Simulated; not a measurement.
## BaAgGe in the AlB2 type: phonon-mediated transition temperature

Aim: the phonon-mediated transition temperature of BaAgGe in the AlB2 type at ambient pressure, over a range of μ*. The cell shown first is a relaxed one, from steps not shown here.

Method: DFT PBE, scalar-relativistic, plane waves, PAW; PAW set soft_1.

Report form: the programs' logs are mostly left out.

The structure was built from a prototype and need not be the compound's stable phase.

## 1. The cell after earlier relaxation steps

It takes space group P-6m2 (No. 187, hexagonal). Conventional cell: a = 4.660 Å, b = 4.660 Å, c = 4.657 Å, α = 90.00°, β = 90.00°, γ = 120.00°. Nearest to Ba lie 6 Ge at 3.56 Å and 6 Ag at 3.56 Å. Nearest to Ge lie 3 Ag at 2.69 Å and 6 Ba at 3.56 Å. Nearest to Ag lie 3 Ge at 2.69 Å and 6 Ba at 3.56 Å. Farther neighbours are not listed.

## 2. Coupling and resistivity: q 3×3×2, k 6×6×6, scattering 8×8×8

The run that gives the couplings also evaluates McMillan's and Allen and Dynes's formulas and, where asked, the Eliashberg equations, over a range of μ*.

File input.yaml:

```yaml
crystal:
  lattice:
    - [4.6602136505, 0.0, 0.0]
    - [-2.3301068253, 4.0358634084, 0.0]
    - [0.0, 0.0, 4.6566229479]
  atoms:
    - { symbol: Ba, position: [0.0, 0.0, 0.0] }
    - { symbol: Ge, position: [0.3333333333, 0.6666666667, 0.5] }
    - { symbol: Ag, position: [0.6666666667, 0.3333333333, 0.5] }
kpoints:
  mp_grid: { grid: [6, 6, 6] }
hamiltonian:
  xc: pbe
  pseudopotentials: { kind: paw, paw: { folder: soft_1 } }
scf:
  occupations: { method: methfessel_paxton, width: 0.2 }
output:
  eigenvalues: true
phonons:
  method: dfpt
  qmesh: [3, 3, 2]
  temperatures: { t_max: 1000, t_step: 50 }
  qpath:
    path:
      - [[0.0, 0.0, 0.0], [0.5, 0.0, 0.0], [0.33333333, 0.33333333, 0.0], [0.0, 0.0, 0.0], [0.0, 0.0, 0.5], [0.5, 0.0, 0.5], [0.33333333, 0.33333333, 0.5], [0.0, 0.0, 0.5]]
      - [[0.5, 0.0, 0.5], [0.5, 0.0, 0.0]]
      - [[0.33333333, 0.33333333, 0.5], [0.33333333, 0.33333333, 0.0]]
    npoints: 10
  electrical_resistivity:
    mesh: [8, 8, 8]
    temperatures: [20.0, 50.0, 77.0, 100.0, 150.0, 200.0, 300.0, 400.0, 600.0, 800.0]
  superconductivity: { mesh: [8, 8, 8] }
```

The run is started by

```sh
dft run input.yaml --threads 4 --pin off --max-ram 12288MiB --backend cpu --events-out ev --progress --plain --runs-dir out
```

Wall time 5.4 min (4 threads of Arm Neoverse V1, shared host); peak memory 2.2 GiB.

This step gave:

* volume per atom: 29.19 Å³/atom
* metallic on mesh: yes
* gap on the k-mesh: 0 eV
* zero point energy: 0.05017 eV/cell
* share of imaginary modes in the plain interpolation between solved wavevectors: 0
* highest frequency, solved or plainly interpolated: 165.8 cm⁻¹
* Debye temperature (second moment): 180 K
* resistivity at 300 K: 94.3 μΩ cm, mean of the axes
* coupling constant λ: 0.7788
* density of states at the Fermi level: 1.345 states/eV a spin and cell
* log mean phonon energy ħω_log: 8.429 meV
* transport coupling constant λ_tr: 0.8188, 0.8188, 1.187 (xx, yy, zz)
* Drude plasma energy: 3.568, 3.568, 2.916 eV (xx, yy, zz)
* resistivity times mean free path: 22.93, 22.93, 16.07 × 10⁻¹⁶ Ω m² (xx, yy, zz)
* second-moment phonon energy ħω₂: 9.818 meV

Transition temperatures:

```tsv
μ*	McMillan Tc (K)	Allen–Dynes Tc (K)	isotropic Fermi-surface Tc (K)	isotropic full bandwidth Tc (K)	anisotropic Fermi-surface Tc (K)	anisotropic full bandwidth Tc (K)	anisotropic narrow window Tc (K)
0.08	4.95	5.18	4.95	4.95	5.49	5.46	5.48
0.1	4.34	4.52	4.25	4.24	4.82	4.79	4.8
0.12	3.75	3.9	3.59	3.59	4.2	4.17	4.18
0.13	3.47	3.6	3.29	3.29	3.91	3.88	3.89
0.14	3.2	3.31	2.99	3	3.63	3.6	3.61
0.16	2.68	2.77	2.45	2.47	3.11	3.09	3.1
0.2	1.76	1.81	1.55	1.58	2.23	2.23	2.23
```

## 3. Resistivity: scattering mesh 12×12×12

The next rung changes the scattering mesh, which samples the Fermi surface.

input.yaml: that of step 2 with these lines changed.

```diff
@@ -29,4 +29,4 @@
   electrical_resistivity:
-    mesh: [8, 8, 8]
+    mesh: [12, 12, 12]
     temperatures: [20.0, 50.0, 77.0, 100.0, 150.0, 200.0, 300.0, 400.0, 600.0, 800.0]
-  superconductivity: { mesh: [8, 8, 8] }
+  superconductivity: { mesh: [12, 12, 12] }
```

Elapsed: 14 min, on 4 threads; peak memory 6 GiB.

Numbers from this step:

```
resistivity at 300 K                 : 84.85 μΩ cm, mean of the axes
coupling constant λ                  : 0.8553
density of states at the Fermi level : 1.473 states/eV a spin and cell
log mean phonon energy ħω_log        : 8.346 meV
transport coupling constant λ_tr     : 0.8987, 0.8987, 1.241 (xx, yy, zz)
Drude plasma energy                  : 3.645, 3.645, 3.363 eV (xx, yy, zz)
resistivity times mean free path     : 21.2, 21.2, 13.79 × 10⁻¹⁶ Ω m² (xx, yy, zz)
second-moment phonon energy ħω₂      : 9.755 meV
```

Transition temperatures:

```tsv
μ*	McMillan Tc (K)	Allen–Dynes Tc (K)	isotropic Fermi-surface Tc (K)	isotropic full bandwidth Tc (K)	anisotropic Fermi-surface Tc (K)	anisotropic full bandwidth Tc (K)	anisotropic narrow window Tc (K)
0.08	5.8	6.12	5.88	5.89	6.35	6.34	6.36
0.1	5.17	5.43	5.13	5.14	5.64	5.62	5.64
0.12	4.56	4.77	4.43	4.44	4.96	4.95	4.97
0.13	4.27	4.46	4.1	4.11	4.65	4.64	4.65
0.14	3.98	4.15	3.78	3.79	4.34	4.33	4.34
0.16	3.42	3.55	3.18	3.19	3.76	3.76	3.77
0.2	2.41	2.49	2.14	2.17	2.76	2.77	2.76
```

For the log mean phonon energy ħω_log, step 2 gave 8.43 meV; this run, with scattering mesh 12×12×12, gives 8.35 meV.

## 4. Electron–phonon run: q 3×3×2, k 6×6×6, scattering 12×12×8

input.yaml: that of step 3 with these lines changed.

```diff
@@ -29,4 +29,4 @@
   electrical_resistivity:
-    mesh: [12, 12, 12]
+    mesh: [12, 12, 8]
     temperatures: [20.0, 50.0, 77.0, 100.0, 150.0, 200.0, 300.0, 400.0, 600.0, 800.0]
-  superconductivity: { mesh: [12, 12, 12] }
+  superconductivity: { mesh: [12, 12, 8] }
```

Wall time 14 min (4 threads); peak memory 6.1 GiB; 54 min of CPU time.

This step gave:

- resistivity at 300 K: 91.9 μΩ cm, mean of the axes
- coupling constant λ: 0.853
- density of states at the Fermi level: 1.457 states/eV a spin and cell
- log mean phonon energy ħω_log: 8.414 meV
- transport coupling constant λ_tr: 0.903, 0.903, 1.246 (xx, yy, zz)
- Drude plasma energy: 3.729, 3.729, 3.024 eV (xx, yy, zz)
- resistivity times mean free path: 19.9, 19.9, 15.81 × 10⁻¹⁶ Ω m² (xx, yy, zz)
- second-moment phonon energy ħω₂: 9.811 meV

Transition temperatures:

```tsv
μ*	McMillan Tc (K)	Allen–Dynes Tc (K)	isotropic Fermi-surface Tc (K)	isotropic full bandwidth Tc (K)	anisotropic Fermi-surface Tc (K)	anisotropic full bandwidth Tc (K)	anisotropic narrow window Tc (K)
0.08	5.82	6.14	5.9	5.85	6.36	6.28	6.3
0.1	5.19	5.45	5.15	5.11	5.64	5.57	5.59
0.12	4.57	4.78	4.44	4.41	4.96	4.91	4.92
0.13	4.28	4.47	4.11	4.08	4.64	4.59	4.6
0.14	3.99	4.15	3.79	3.77	4.34	4.29	4.3
0.16	3.43	3.56	3.19	3.17	3.75	3.72	3.72
0.2	2.4	2.48	2.14	2.15	2.75	2.73	2.73
```

The Eliashberg function α²F has structure finer than the step of the table below, so its rows give means over 0.5 meV, whole bins alone (the curve runs from 0.08 to 20.5 meV). Peaks (meV: height): α²F 6.02: 0.675, 10.03: 1.44, 11.96: 0.436, 17.74: 0.719; α²F tr 6.02: 0.944, 10.03: 1.82, 11.96: 0.654, 17.74: 0.941.

The Eliashberg function α²F by phonon energy; means over each step:

```tsv
phonon energy (meV)	α²F	α²F tr
0.5	2.2e-5	0
1.0	2.8e-4	6.2e-5
1.5	0.00140	3.9e-4
2.0	0.00443	0.00133
2.5	0.00871	0.00311
3.0	0.0148	0.00651
3.5	0.0237	0.0128
4.0	0.0382	0.0254
4.5	0.0659	0.0521
5.0	0.114	0.102
5.5	0.231	0.263
6.0	0.540	0.710
6.5	0.534	0.562
7.0	0.339	0.317
7.5	0.185	0.212
8.0	0.158	0.216
8.5	0.307	0.415
9.0	0.488	0.577
9.5	0.665	0.934
10.0	1.03	1.30
10.5	0.693	0.768
11.0	0.205	0.286
11.5	0.141	0.247
12.0	0.332	0.461
12.5	0.100	0.136
13.0	0.0132	0.0106
13.5	4.7e-5	1.6e-5
14.0	0	0
14.5	0	0
15.0	0	0
15.5	0	0
16.0	0	0
16.5	0	0
17.0	0.0505	0.0490
17.5	0.405	0.482
18.0	0.540	0.661
18.5	0.198	0.155
19.0	0.153	0.213
19.5	0.111	0.243
20.0	0.0596	0.117
```

The Eliashberg function α²F has structure finer than the step of the table below, so its rows give means over 1 meV, whole bins alone (the curve runs from 0.08 to 20.5 meV). Peaks (meV: height): α²F 6.0: 0.675, 10.0: 1.44, 12.0: 0.436, 17.7: 0.719; Ba 6.0: 0.305, 8.6: 0.266, 9.4: 0.234, 10.0: 0.380; Ge 6.0: 0.233, 10.0: 0.601, 17.7: 0.590; Ag 6.0: 0.137, 10.0: 0.458, 12.0: 0.156, 17.9: 0.127.

Table of Eliashberg function α²F by phonon energy; means over each step:

```tsv
phonon energy (meV)	α²F	Ba	Ge	Ag
1	3.7e-4	1.5e-4	8.2e-5	1.2e-4
2	0.00453	0.00201	0.00104	0.00150
3	0.0152	0.00685	0.00348	0.00488
4	0.0400	0.0186	0.00901	0.0124
5	0.121	0.0578	0.0292	0.0339
6	0.479	0.221	0.165	0.0923
7	0.346	0.185	0.103	0.0589
8	0.176	0.108	0.0225	0.0459
9	0.507	0.208	0.113	0.186
10	0.886	0.207	0.363	0.316
11	0.278	0.0703	0.0929	0.115
12	0.243	0.104	0.0332	0.106
13	0.0189	0.00323	9.5e-4	0.0146
14	0	0	0	0
15	0	0	0	0
16	0	0	0	0
17	0.0983	0.00572	0.0859	0.00665
18	0.455	0.0169	0.351	0.0865
19	0.149	0.00289	0.103	0.0436
```

Anisotropic full-bandwidth solution, weighted at the Fermi level. Gaps:

```tsv
mu*	T (K)	mean gap (meV)	5 % (meV)	95 % (meV)	mean Z
0.1	1.39	0.847	0.48	1.04	1.84
0.1	2.79	0.807	0.452	0.992	1.84
0.1	4.18	0.653	0.359	0.807	1.84
0.1	5.01	0.443	0.241	0.549	1.85
0.13	1.15	0.676	0.346	0.85	1.84
0.13	2.3	0.643	0.324	0.811	1.84
0.13	3.44	0.518	0.254	0.658	1.85
0.13	4.13	0.351	0.169	0.447	1.85
0.16	0.93	0.53	0.237	0.686	1.85
0.16	1.86	0.502	0.22	0.653	1.85
0.16	2.79	0.404	0.171	0.529	1.85
0.16	3.35	0.273	0.113	0.359	1.85
```

dTc/da2F against phonon energy:

```tsv
phonon energy (meV)	dTc/da2F (K/meV)
1	-
2	3.75
3	3.91
4	3.75
5	3.50
6	3.26
7	3.02
8	2.80
9	2.60
10	2.43
11	2.27
12	2.13
13	2.00
14	1.88
15	1.77
16	1.68
17	1.59
18	1.50
19	1.43
20	1.36
```

The share of the Fermi-level states by lambda of a state:

```tsv
lambda of a state	share of the Fermi-level states
0.436	0.017
0.481	0.0357
0.526	0.0335
0.571	0.0291
0.616	0.0323
0.661	0.0841
0.706	0.0222
0.751	0.0106
0.795	0.120
0.840	0.0194
0.885	0.167
0.930	0.0931
0.975	0.135
1.020	0.128
1.060	0.0012
1.110	0.029
1.150	0.0052
1.200	0.0066
1.240	0.0022
1.290	0.0127
1.330	0
1.380	0
1.420	0.0161
1.470	0
```

## 5. Results

```yaml
meshes: q 3×3×2, k 6×6×6, scattering 12×12×8
coupling_constant_lambda: 0.853
log_mean_phonon_energy_omega_log: 8.41 meV
allen_dynes_tc_at_mu_star_0p1: 5.45 K
allen_dynes_tc_at_mu_star_0p13: 4.47 K
anisotropic_eliashberg_tc_at_mu_star_0p1: 5.57 K
anisotropic_eliashberg_tc_at_mu_star_0p13: 4.59 K
```

In words: In the last run (PBE, q 3×3×2, k 6×6×6, scattering 12×12×8), with λ = 0.85 and ħω_log = 8.41 meV, Tc at μ* = 0.13 is 4.3 K by McMillan's formula, 4.5 K by Allen and Dynes's and 4.6 K by the anisotropic Eliashberg equations. Raising μ* from 0.10 to 0.16 lowers the Allen–Dynes value from 5.5 to 3.6 K. The mean gap at a quarter of Tc gives 2Δ/k_B Tc = 3.42, against 3.53 in weak-coupling theory. The gap spreads from 0.35 to 0.85 meV over nine tenths of the Fermi surface. By the run's own test λ is not converged in the fine mesh: it moves by 21 % between the two finest, and by up to 28 % in the other runs. The run's transport test calls it not converged in the mesh; ρ(300 K) moves by 34 % in the component that moves most. In 3 of the runs shown, the last among them, the self-energy step met imaginary modes and the program fell back to plain Fourier phonons, a sign of a lattice near an instability that the q mesh may not hold. Over the runs, λ takes the values 0.779, 0.855 and 0.853, in the order shown. The structure is a hand-built model. The compound is a prototype filled by a generator; whether it can be made, and whether it orders so, was not tested. μ* is a typed number, phonons are harmonic, and spin fluctuations are left out; at μ* = 0.13 McMillan's formula turns 1 % in λ into about 2.2 % in Tc.

[Logs are printed without paths, hosts, clocks, repeated set-up lines and the standing remarks that a program may print on its own settings, such as how far it seeks lower states.]

[Hosts, paths, dates, database ids (printed as entryN), source tags and the programs' standing remarks are cut or masked in the printed files.]
